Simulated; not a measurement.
# Simulated STM of 1T-BiSeBr, 2 layers, AA

Wanted: filled- and empty-state images of 1T-BiSeBr, 2 layers, AA.

Program: an electronic-structure code. Level of theory: plane-wave DFT, r2SCAN-D4, built-in PAW, in the first sound run; inputs show where later runs differ. Results are calculated unless marked as measured.

## 1. The structure

The cell holds 6 atoms: 2 Br, 2 Bi and 2 Se. Cell: a = 4.220 Å, b = 4.220 Å, c = 49.360 Å, α = 90.0°, β = 90.0°, γ = 120.0°. Vacuum lies along c.

As a file:

```cif
data_structure
_symmetry_space_group_name_H-M 'P 1'
_symmetry_Int_Tables_number 1
_cell_length_a 4.2200
_cell_length_b 4.2200
_cell_length_c 49.3603
_cell_angle_alpha 90.000
_cell_angle_beta 90.000
_cell_angle_gamma 120.000
_cell_volume 761.26
loop_
_atom_site_label
_atom_site_type_symbol
_atom_site_fract_x
_atom_site_fract_y
_atom_site_fract_z
_atom_site_occupancy
Br1 Br 0.66667 0.33333 0.40721 1
Bi2 Bi 0.00000 0.00000 0.43894 1
Se3 Se 0.33333 0.66667 0.46809 1
Br4 Br 0.66667 0.33333 0.53191 1
Bi5 Bi 0.00000 0.00000 0.56364 1
Se6 Se 0.33333 0.66667 0.59279 1
```

## 2. Relaxing the slab

The starting cell is a guess, so the in-plane lattice and the atoms are relaxed first, with the slab cut off from its images along the normal.

The input, input.yaml:

```yaml
crystal:
  lattice:
    - [4.22, 0.0, 0.0]
    - [-2.11, 3.654627204, 0.0]
    - [0.0, 0.0, 49.3602558457]
  atoms:
    - { symbol: Br, position: [0.6666666667, 0.3333333333, 0.407210207] }
    - { symbol: Bi, position: [0.0, 0.0, 0.4389425585] }
    - { symbol: Se, position: [0.3333333333, 0.6666666667, 0.4680917375] }
    - { symbol: Br, position: [0.6666666667, 0.3333333333, 0.5319082625] }
    - { symbol: Bi, position: [0.0, 0.0, 0.563640614] }
    - { symbol: Se, position: [0.3333333333, 0.6666666667, 0.592789793] }
  periodic: [true, true, false]
kpoints:
  mp_grid: { grid: [8, 8, 1] }
hamiltonian:
  xc: r2scan
  dispersion: d4
scf:
  occupations: { method: fermi_dirac, width: 0.05 }
  convergence: { dr2_threshold: 1.0e-09 }
relax:
  f_tol: 0.015
  max_steps: 90
  cell: {}
output:
  write_potential: true
  write_density: true
  volumetric_format: npy
```

Started as:

```sh
dft run input.yaml --threads 4 --pin off --max-ram 6144MiB --backend cpu --events-out ev --progress --plain --runs-dir out
```

Numbers of over 12 decimals in the logs are rounded to 6 here.

The program printed:

```text
Warning: relax.cell: scf.convergence.dr2_threshold = 1e-9 eV is looser than the 1.63436345467e-10 eV advised for a relaxation that steers and ends on the stress (1e-10 eV for each atom of the cell: 6, times the square of relax.cell.stress_2d_tol = 0.05 N/m over 19.2 Å (the atoms' height at the walk's start and 5 Å past either face), 2.610e-2 GPa, over a crystal's default 0.05). What an SCF threshold leaves in a stress goes as its square root, and in the free energy as the threshold itself, and one threshold admits the most on a small cell: [figures from the program's tests cut] Set scf.convergence.dr2_threshold to 1.63436345467e-10 eV or tighter. [rest of the remark cut]
Engine: dft, aarch64-unknown-linux-gnu
Pseudopotentials: kind: paw
Pseudopotential: Br, paw, valence charge 7, recommended cutoff 500 eV (meta_gga), Br.paw
Pseudopotential: Bi, paw, valence charge 15, recommended cutoff 500 eV (meta_gga), Bi.paw
Pseudopotential: Se, paw, valence charge 16, recommended cutoff 500 eV (meta_gga), Se.paw
Functional definition: r2SCAN
  parameter k0 = 0.174
  parameter k1 = 0.065
  parameter a1 = 4.9479
  exchange = r2scan_x(k0 = k0, k1 = k1, a1 = a1)
  correlation = r2scan_c
Crystal: 6 atoms, lattice volume = 761.260 Å³
Basis set: ecut = 500 eV, 19421 PW (Γ), exchange–correlation on 128×128×1440 points (64 copies of the dense FFT grid, shifted against one another)
Bands: 46, of which v1, the nominal top of the filled ones, is band 38 counted from 1 (37 counted from 0)
Symmetry: 6 space group operations
Space group: P3m1 (ITA 156), of the structure as read, at distance tolerance 9.1e-5 Å
k-points: 10 of 64 (time reversal used)
Non-local potential: Br, projectors of the file, l = 0: 2, l = 1: 2, l = 2: 2
Non-local potential: Bi, projectors of the file, l = 0: 2, l = 1: 2, l = 2: 2, l = 3: 2
Non-local potential: Se, projectors of the file, l = 0: 2, l = 1: 2, l = 2: 3, l = 3: 1
PAW form: soft (Blöchl's): semilocal exchange-correlation on the pseudo side does not see the compensation charge
PAW frozen core: Br, regenerated for the run's functional (the file was generated under x = pbe(κ = 0.804, μ = 0.219515), c = pbe(β = 0.066725))
PAW frozen core: Bi, regenerated for the run's functional (the file was generated under x = pbe(κ = 0.804, μ = 0.219515), c = pbe(β = 0.066725))
PAW frozen core: Se, regenerated for the run's functional (the file was generated under x = pbe(κ = 0.804, μ = 0.219515), c = pbe(β = 0.066725))
PAW one-centre angular grid: Br, 302 points (default); XC on 160 Gauss nodes
PAW one-centre angular grid: Bi, 590 points (default); XC on 160 Gauss nodes
PAW one-centre angular grid: Se, 590 points (default); XC on 160 Gauss nodes
Initial density: superposition of atomic densities (neutral atoms: chi_scale 0, normalization atom), corrected by the library's trained network
Initial wavefunctions: pseudopotential atomic-orbital guess
Functional: x = r2scan, c = r2scan; τ floored in thin density (d = 2e-4 eV/Å³)
SCF iter   1: F=—  HF=-41367.875952 eV  |F-HF|=—  |Δ(HF+E_count)|=         —  Δρ=1.95e-3  dr2=9.19e-2  dr2_τ=1.85e-2  ethr=1.77e-3  ⟨swp⟩=19.4  Hψ=3096  notcnv=0  defer=1
preconditioner: auto → Resta (q_TF=auto, 1.858 Å⁻¹)  ε∞=1.6  [insulator: Δε(μ)=1.418 eV  Ē_g=10.309 eV  σ=0.050 eV  W_gap=1.00  n_scr=94 (ndim 8)  ℏωp=8.1 eV  f_vac=0.743  D(μ)=0.00/eV (n_scr^D=0)  ε∞_Penn≈1.6  vacuum switching on, ρ_ref=7.7e-3 e/Å³]
SCF iter   2: F=—  HF=-41367.913288 eV  |F-HF|=—  |Δ(HF+E_count)|=   3.73e-2  Δρ=1.62e-3  dr2=1.28e-1  dr2_τ=1.78e-3  ethr=1.21e-4  ⟨swp⟩=4.2  Hψ=1066  notcnv=0  defer=21
SCF iter   3: F=—  HF=-41367.904408 eV  |F-HF|=—  |Δ(HF+E_count)|=   8.88e-3  Δρ=8.58e-4  dr2=3.86e-2  dr2_τ=4.25e-4  ethr=1.21e-4  ⟨swp⟩=3.3  Hψ=637  notcnv=0  defer=21
SCF iter   4: F=—  HF=-41367.901718 eV  |F-HF|=—  |Δ(HF+E_count)|=   2.69e-3  Δρ=4.00e-4  dr2=4.60e-3  dr2_τ=2.29e-5  ethr=5.07e-5  ⟨swp⟩=2.0  Hψ=643  notcnv=0  defer=21
SCF iter   5: F=—  HF=-41367.901726 eV  |F-HF|=—  |Δ(HF+E_count)|=   8.73e-6  Δρ=1.14e-4  dr2=4.17e-4  dr2_τ=5.52e-6  ethr=6.05e-6  ⟨swp⟩=2.5  Hψ=606  notcnv=0  defer=21
SCF iter   6: F=—  HF=-41367.901768 eV  |F-HF|=—  |Δ(HF+E_count)|=   4.20e-5  Δρ=7.70e-5  dr2=2.79e-4  dr2_τ=3.52e-6  ethr=5.49e-7  ⟨swp⟩=3.0  Hψ=700  notcnv=0  defer=21
SCF iter   7: F=—  HF=-41367.901754 eV  |F-HF|=—  |Δ(HF+E_count)|=   1.43e-5  Δρ=3.87e-5  dr2=5.75e-5  dr2_τ=1.71e-7  ethr=3.67e-7  ⟨swp⟩=1.5  Hψ=445  notcnv=0  defer=21
SCF iter   8: F=—  HF=-41367.901753 eV  |F-HF|=—  |Δ(HF+E_count)|=   1.50e-6  Δρ=8.70e-6  dr2=1.05e-6  dr2_τ=1.98e-8  ethr=7.57e-8  ⟨swp⟩=2.3  Hψ=610  notcnv=0  defer=21
SCF iter   9: F=—  HF=-41367.901895 eV  |F-HF|=—  |Δ(HF+E_count)|=   1.43e-4  Δρ=3.53e-6  dr2=9.00e-8  dr2_τ=4.15e-9  ethr=1.38e-9  ⟨swp⟩=3.4  Hψ=915  notcnv=0  defer=21
SCF iter  10: F=—  HF=-41367.901895 eV  |F-HF|=—  |Δ(HF+E_count)|=   1.23e-7  Δρ=1.42e-6  dr2=2.61e-8  dr2_τ=9.39e-10  ethr=1.18e-10  ⟨swp⟩=3.1  Hψ=890  notcnv=0  defer=21
SCF iter  11: F=—  HF=-41367.901895 eV  |F-HF|=—  |Δ(HF+E_count)|=   1.16e-8  Δρ=5.56e-7  dr2=3.57e-9  dr2_τ=8.72e-11  ethr=3.44e-11  ⟨swp⟩=3.1  Hψ=797  notcnv=0  defer=21
SCF iter  12: F=—  HF=-41367.901895 eV  |F-HF|=—  |Δ(HF+E_count)|=   1.29e-9  Δρ=1.92e-7  dr2=1.61e-9  dr2_τ=1.52e-11  ethr=1.32e-12  ⟨swp⟩=12.1  Hψ=3532  notcnv=0
SCF iter  13: F=-41367.901895 eV  HF=-41367.901895 eV  |F-HF|=3.64e-10  |Δ(HF+E_count)|=  1.38e-10  Δρ=1.10e-7  dr2=8.42e-10  dr2_τ=6.86e-12  ethr=1.32e-12  ⟨swp⟩=10.2  Hψ=2890  notcnv=0
SCF 1 converged in 13 iterations: F = -41367.901895 eV  dr2 = 8.42e-10
  greatest PAW one-centre occupation: 1.000 electrons in one spin orbital (limit 2), on the Se atom at site 5 (counted from 0), in its partial waves of l = 2
relax step   1: F+E_penalty+E_count = -41367.90189546 eV  Δ(F+E_penalty+E_count) = +0.000e0 eV  max|allowed force component| = 1.521e0 eV/Å  Δτ_max = 0.0000 Å  P = +3.891 N/m  Ω = 761.260 Å³  fix = [c, alpha, beta]  reactions: c +0.000 N/m  (13 SCF iters, accepted)
Crystal: 6 atoms, lattice volume = 766.056 Å³
Basis set: ecut = 500 eV, 19529 PW (Γ), exchange–correlation on 128×128×1440 points (64 copies of the dense FFT grid, shifted against one another)
Initial density: handed on by an earlier stage of this run
Initial wavefunctions: those handed on with the density
iter 1 solved again at ethr=9.32e-4 eV; its pass at ethr=3.10e-3 eV (dr2=7.08e-1 eV) is discarded
SCF iter   1: F=—  HF=-41368.229695 eV  |F-HF|=—  |Δ(HF+E_count)|=         —  Δρ=3.33e-3  dr2=7.14e-1  dr2_τ=1.02e0  ethr=9.32e-4  ⟨swp⟩=1.9  Hψ=2746  notcnv=0
[...]
relax step   4: F+E_penalty+E_count = -41368.41254155 eV  Δ(F+E_penalty+E_count) = -9.511e-3 eV  max|allowed force component| = 2.966e-2 eV/Å  Δτ_max = 0.0799 Å  P = -0.038 N/m  Ω = 731.402 Å³  energy of the carried Pulay correction = +8.942e-4 eV  fix = [c, alpha, beta]  reactions: c -0.000 N/m  (12 SCF iters, accepted)
[...]
relax step   5: F+E_penalty+E_count = -41368.41270280 eV  Δ(F+E_penalty+E_count) = -1.612e-4 eV  max|allowed force component| = 2.199e-3 eV/Å  Δτ_max = 0.0101 Å  P = +0.001 N/m  Ω = 731.565 Å³  energy of the carried Pulay correction = +8.892e-4 eV  fix = [c, alpha, beta]  reactions: c +0.000 N/m  (10 SCF iters, accepted)
Initial wavefunctions: pseudopotential atomic-orbital guess (no wavefunctions were taken with the density)
iter 1 solved again at ethr=7.80e-7 eV; its pass at ethr=3.10e-3 eV (dr2=5.93e-4 eV) is discarded
SCF iter   1: F=—  HF=-41368.411768 eV  |F-HF|=—  |Δ(HF+E_count)|=         —  Δρ=1.69e-5  dr2=2.10e-7  dr2_τ=1.59e-6  ethr=7.80e-7  ⟨swp⟩=6.0  Hψ=4766  notcnv=0
eigensolver tolerance schedule: the retry pair's looser diagonalisation over-reported the residual by 2815.15 of it (diagonalisation noise at 2.43 of the residual, at the tolerance the schedule requests for it); recorded, not acted on — ethr = c·dr2/N_el stays at c = 1.0e-1
preconditioner: auto → Resta (q_TF=auto, 1.871 Å⁻¹)  ε∞=1.7  [insulator: Δε(μ)=1.561 eV  Ē_g=9.866 eV  σ=0.050 eV  W_gap=1.00  n_scr=94 (ndim 8)  ℏωp=8.2 eV  f_vac=0.728  D(μ)=0.00/eV (n_scr^D=0)  ε∞_Penn≈1.7  vacuum switching on, ρ_ref=7.1e-3 e/Å³]
SCF iter   2: F=—  HF=-41368.411932 eV  |F-HF|=—  |Δ(HF+E_count)|=   1.64e-4  Δρ=8.61e-6  dr2=5.84e-8  dr2_τ=9.61e-8  ethr=2.77e-10  ⟨swp⟩=5.4  Hψ=1557  notcnv=0
SCF iter   3: F=—  HF=-41368.411932 eV  |F-HF|=—  |Δ(HF+E_count)|=   4.31e-7  Δρ=2.08e-6  dr2=1.99e-7  dr2_τ=4.40e-9  ethr=7.68e-11  ⟨swp⟩=3.1  Hψ=848  notcnv=0  recentre
SCF iter   4: F=—  HF=-41368.411932 eV  |F-HF|=—  |Δ(HF+E_count)|=   1.48e-8  Δρ=8.68e-7  dr2=1.02e-8  dr2_τ=1.05e-9  ethr=7.68e-11  ⟨swp⟩=2.5  Hψ=645  notcnv=0
iter 5 met the thresholds in force, and the SCF goes on: an eigenvalue changes by 2.70 meV, over its tolerance of 1.10 meV (output.eigenvalues, Limitations)
SCF iter   5: F=-41368.411932 eV  HF=-41368.411932 eV  |F-HF|=1.04e-9  |Δ(HF+E_count)|=   3.15e-9  Δρ=3.70e-7  dr2=4.34e-10  dr2_τ=1.73e-10  ethr=1.32e-12  ⟨swp⟩=16.0  Hψ=4188  notcnv=0
iter 6 met the thresholds in force, and the SCF goes on: an eigenvalue changes by 1.42 meV, over its tolerance of 1.06 meV (output.eigenvalues, Limitations)
SCF iter   6: F=-41368.411932 eV  HF=-41368.411932 eV  |F-HF|=1.75e-10  |Δ(HF+E_count)|=   1.11e-9  Δρ=8.97e-8  dr2=1.15e-10  dr2_τ=1.03e-11  ethr=1.00e-12  ⟨swp⟩=7.7  Hψ=2890  notcnv=0
Mixer restart at iter 6: flushing history
SCF iter   7: F=-41368.411932 eV  HF=-41368.411932 eV  |F-HF|=6.00e-9  |Δ(HF+E_count)|=  8.00e-10  Δρ=2.70e-7  dr2=6.29e-9  dr2_τ=3.20e-11  ethr=1.00e-12  ⟨swp⟩=2.0  Hψ=690  notcnv=0  κ⁻¹=1.0e0(r=1)
SCF iter   8: F=-41368.411932 eV  HF=-41368.411932 eV  |F-HF|=2.91e-11  |Δ(HF+E_count)|=  4.80e-10  Δρ=3.43e-8  dr2=3.72e-11  dr2_τ=5.16e-13  ethr=1.00e-12  ⟨swp⟩=9.4  Hψ=3121  notcnv=0
SCF 6 converged in 8 iterations: F = -41368.411932 eV  dr2 = 3.72e-11
relax step   6: F+E_penalty+E_count = -41368.41193194 eV  Δ(F+E_penalty+E_count) = +7.709e-4 eV  max|allowed force component| = 2.163e-3 eV/Å  Δτ_max = 0.0000 Å  P = -0.004 N/m  Ω = 731.565 Å³  fix = [c, alpha, beta]  reactions: c -0.000 N/m  stress off target by 4.00e-3 N/m on what of the cell is left free  SCF on the basis re-selected at this cell (its energy is not comparable with the rows above)  (8 SCF iters)
basis re-selected at this cell: Δ(F+E_penalty+E_count) = +7.709e-4 eV, ΔP = -0.005 N/m vs the last step (what re-selecting the basis moved, of the pressure what is left beyond the Pulay correction that the steps carried, after the strain that the cell walked since its last selection, with what the two solves' SCF thresholds leave and, on support functions, any second-order correction that the steps lacked; it is no m [...]
WARN: The output density's exchange-correlation potential varies sharply where the density is thin. Do not read a vacuum level from v_tot or v_xc, or from such a field of the output density. On a cell that repeats whose density bears no net charge and no dipole along the vacuum's axis use v_es (v_loc + v_h of the components); under efield.dipole_correction with no amplitude use v_es + v_field, which holds any externa [...]
SCF converged after 8 iterations
an eigenvalue changed by more than its tolerance at an iteration that met the thresholds in force, so the SCF went on 2 times, its first undamped step at iteration 6: the last check found none over its tolerance
Free energy (F): -41368.411932 eV
Harris-Foulkes:  -41368.411932 eV  (|F-HF|=2.91e-11)
Internal energy: -41368.411932 eV  (E = F + TS)
E sigma→0 (E₀):  -41368.411932 eV
Entropy (-TS):   -0.000000 eV (-0.000 meV/atom)
Fermi energy:    -5.562043 eV
--- Per-component energies (eV) ---
  E_band       = -2105.555087
  E_kinetic    = 1102.868711
  E_local      = -301915.556203  (includes V_loc(G=0)·N_el)
  E_nonlocal   = 76.425838
  E_hartree    = 149769.263725
  E_xc         = -980.168122
  E_vxc        = -753.872389  (∫ρ·V_xc dr)
  E_paw        = -29766.356019  (= ΣΔE_a)
  E_vpaw       = -197.759105  (= ΣTr[D̂ρ^β])
  E_aug_tail   = -0.000964  (compensation charges beyond the density's cutoff)
  E_vtau       = 43.811244  (kinetic-family band-sum trace: ∫τ·v_τ [+ j·A + Jᵃ·Aᵃ] dr)
  E_ewald      = 140347.808642
  E_disp       = -0.602707  (pairwise vdW)
  E_core_change = -2.094834  (= ΣΔE_core)
  E_smearing   = -0.000000  (= −TS)
  E_closure    = -0.000000  (closes the sum)
  Σ components = -41368.411932   (vs F -41368.411932, Δ=0.00e0)
--- Forces (eV/Å), atoms counted from 1 ---
  atom   1  Br     0.00000000     0.00000000    -0.00017458
  atom   2  Bi     0.00000000     0.00000000    -0.00033538
  atom   3  Se     0.00000000    -0.00000000    -0.00069071
  atom   4  Br     0.00000000     0.00000000     0.00216381
  atom   5  Bi     0.00000000     0.00000000    -0.00111365
  atom   6  Se     0.00000000    -0.00000000     0.00015438
  max |Σ_I F_I| component: 3.86e-6 eV/Å
--- 2D stress c σ (N/m, compression-positive) ---
       -0.003996       0.000000      -0.000000
        0.000000      -0.003996       0.000000
       -0.000000       0.000000      -0.000000
  P = ½ c Tr σ = -0.0040 N/m
--- Band table (eV; the first three rows and the last of 10) ---
  k-point 0: bands = [... 34 lower, -7.2545, -7.2545, -7.2304, -6.5628, -4.8366, -4.4689, -3.6716, -3.6716, ... 4 higher]
  k-point 1: bands = [... 34 lower, -7.5674, -7.2943, -6.8575, -6.3979, -4.3747, -3.9617, -3.6053, -3.4355, ... 4 higher]
  k-point 2: bands = [... 34 lower, -7.6266, -7.4033, -7.0893, -6.6184, -4.1192, -3.5963, -3.0062, -2.8340, ... 4 higher]
  k-point 9: bands = [... 34 lower, -7.8932, -7.6380, -7.2668, -6.8131, -3.1632, -2.8344, -2.5120, -2.3785, ... 4 higher]
  the weakly bound empty levels are not read free of the cell's end (no_gap_told)
--- Relaxed structure (5 steps of the walk, 5 accepted, 1 SCFs on fresh bases) ---
  F+E_penalty+E_count = -41368.41193194 eV   max|allowed force component| = 2.163e-3 eV/Å   (the final SCF, on the basis selected at the relaxed cell)
  cell:  # Å, volume = 731.5655 Å³
    - [4.136877, 0.0, 0]
    - [-2.068438, 3.582640, 0]
    - [0, 0, 49.3602558457]
  atoms:
    - { symbol: Br, position: [0.666667, 0.333333, 0.398273] }
    - { symbol: Bi, position: [-3.412957667602887e-18, -9.751307621722497e-19, 0.436992] }
    - { symbol: Se, position: [0.333333, 0.666667, 0.468267] }
    - { symbol: Br, position: [0.666667, 0.333333, 0.530127] }
    - { symbol: Bi, position: [9.088324248324437e-18, 2.5966640709498344e-18, 0.568836] }
    - { symbol: Se, position: [0.333333, 0.666667, 0.600088] }
```

The job ended after 5.2 min (4 threads of Arm Neoverse N1, shared host; peak memory 2.5 GiB).

Step by step:

```
step  energy less that of the first step (eV)  largest force component (eV/Å)  volume (Å³)
   1                                   0.0000                          1.5213       761.26
   2                                  -0.4567                          0.0980       766.06
   3                                  -0.5011                          0.1533       743.33
   4                                  -0.5106                          0.0297       731.40
   5                                  -0.5108                          0.0022       731.57
  6*                                  -0.5100                          0.0022       731.57
```

Relaxation steps marked * repeat the geometry before them on a plane-wave basis chosen anew for their cell, so energy and pressure can jump there.

Forces are held to the 6 operations that the run works with; a distortion that breaks them can't arise in this run.

```
cell as run  before  after  change
      a (Å)   4.220  4.137  -2.0 %
      b (Å)   4.220  4.137  -2.0 %
```

The atoms that moved most (Å, along periodic axes as changes of fractional coordinates times the final cell, across vacuum about the mean position):

```
atom     dx     dy      dz  length
 Br1  0.000  0.000  -0.441   0.441
 Se6  0.000  0.000   0.360   0.360
 Bi5  0.000  0.000   0.256   0.256
 Bi2  0.000  0.000  -0.096   0.096
 Br4  0.000  0.000  -0.088   0.088
 Se3  0.000  0.000   0.009   0.009
```

Final coordinates:

```xyz
6
Lattice="4.1369 0.0000 0.0000 -2.0684 3.5826 0.0000 0.0000 0.0000 49.3603" Properties=species:S:1:pos:R:3
Br    2.0684    1.1942   19.6589
Bi    0.0000    0.0000   21.5700
Se    0.0000    2.3884   23.1138
Br    2.0684    1.1942   26.1672
Bi    0.0000    0.0000   28.0779
Se    0.0000    2.3884   29.6205
```

The lattice constant a goes from 4.220 to 4.137 Å.

(Part 1 of 3 ends here.)

[Logs are printed without paths, hosts, clocks, repeated set-up lines and the standing remarks that a program may print on its own settings, such as how far it seeks lower states.]

[Hosts, paths, dates, database ids (printed as entryN), source tags and the programs' standing remarks are cut or masked in the printed files.]
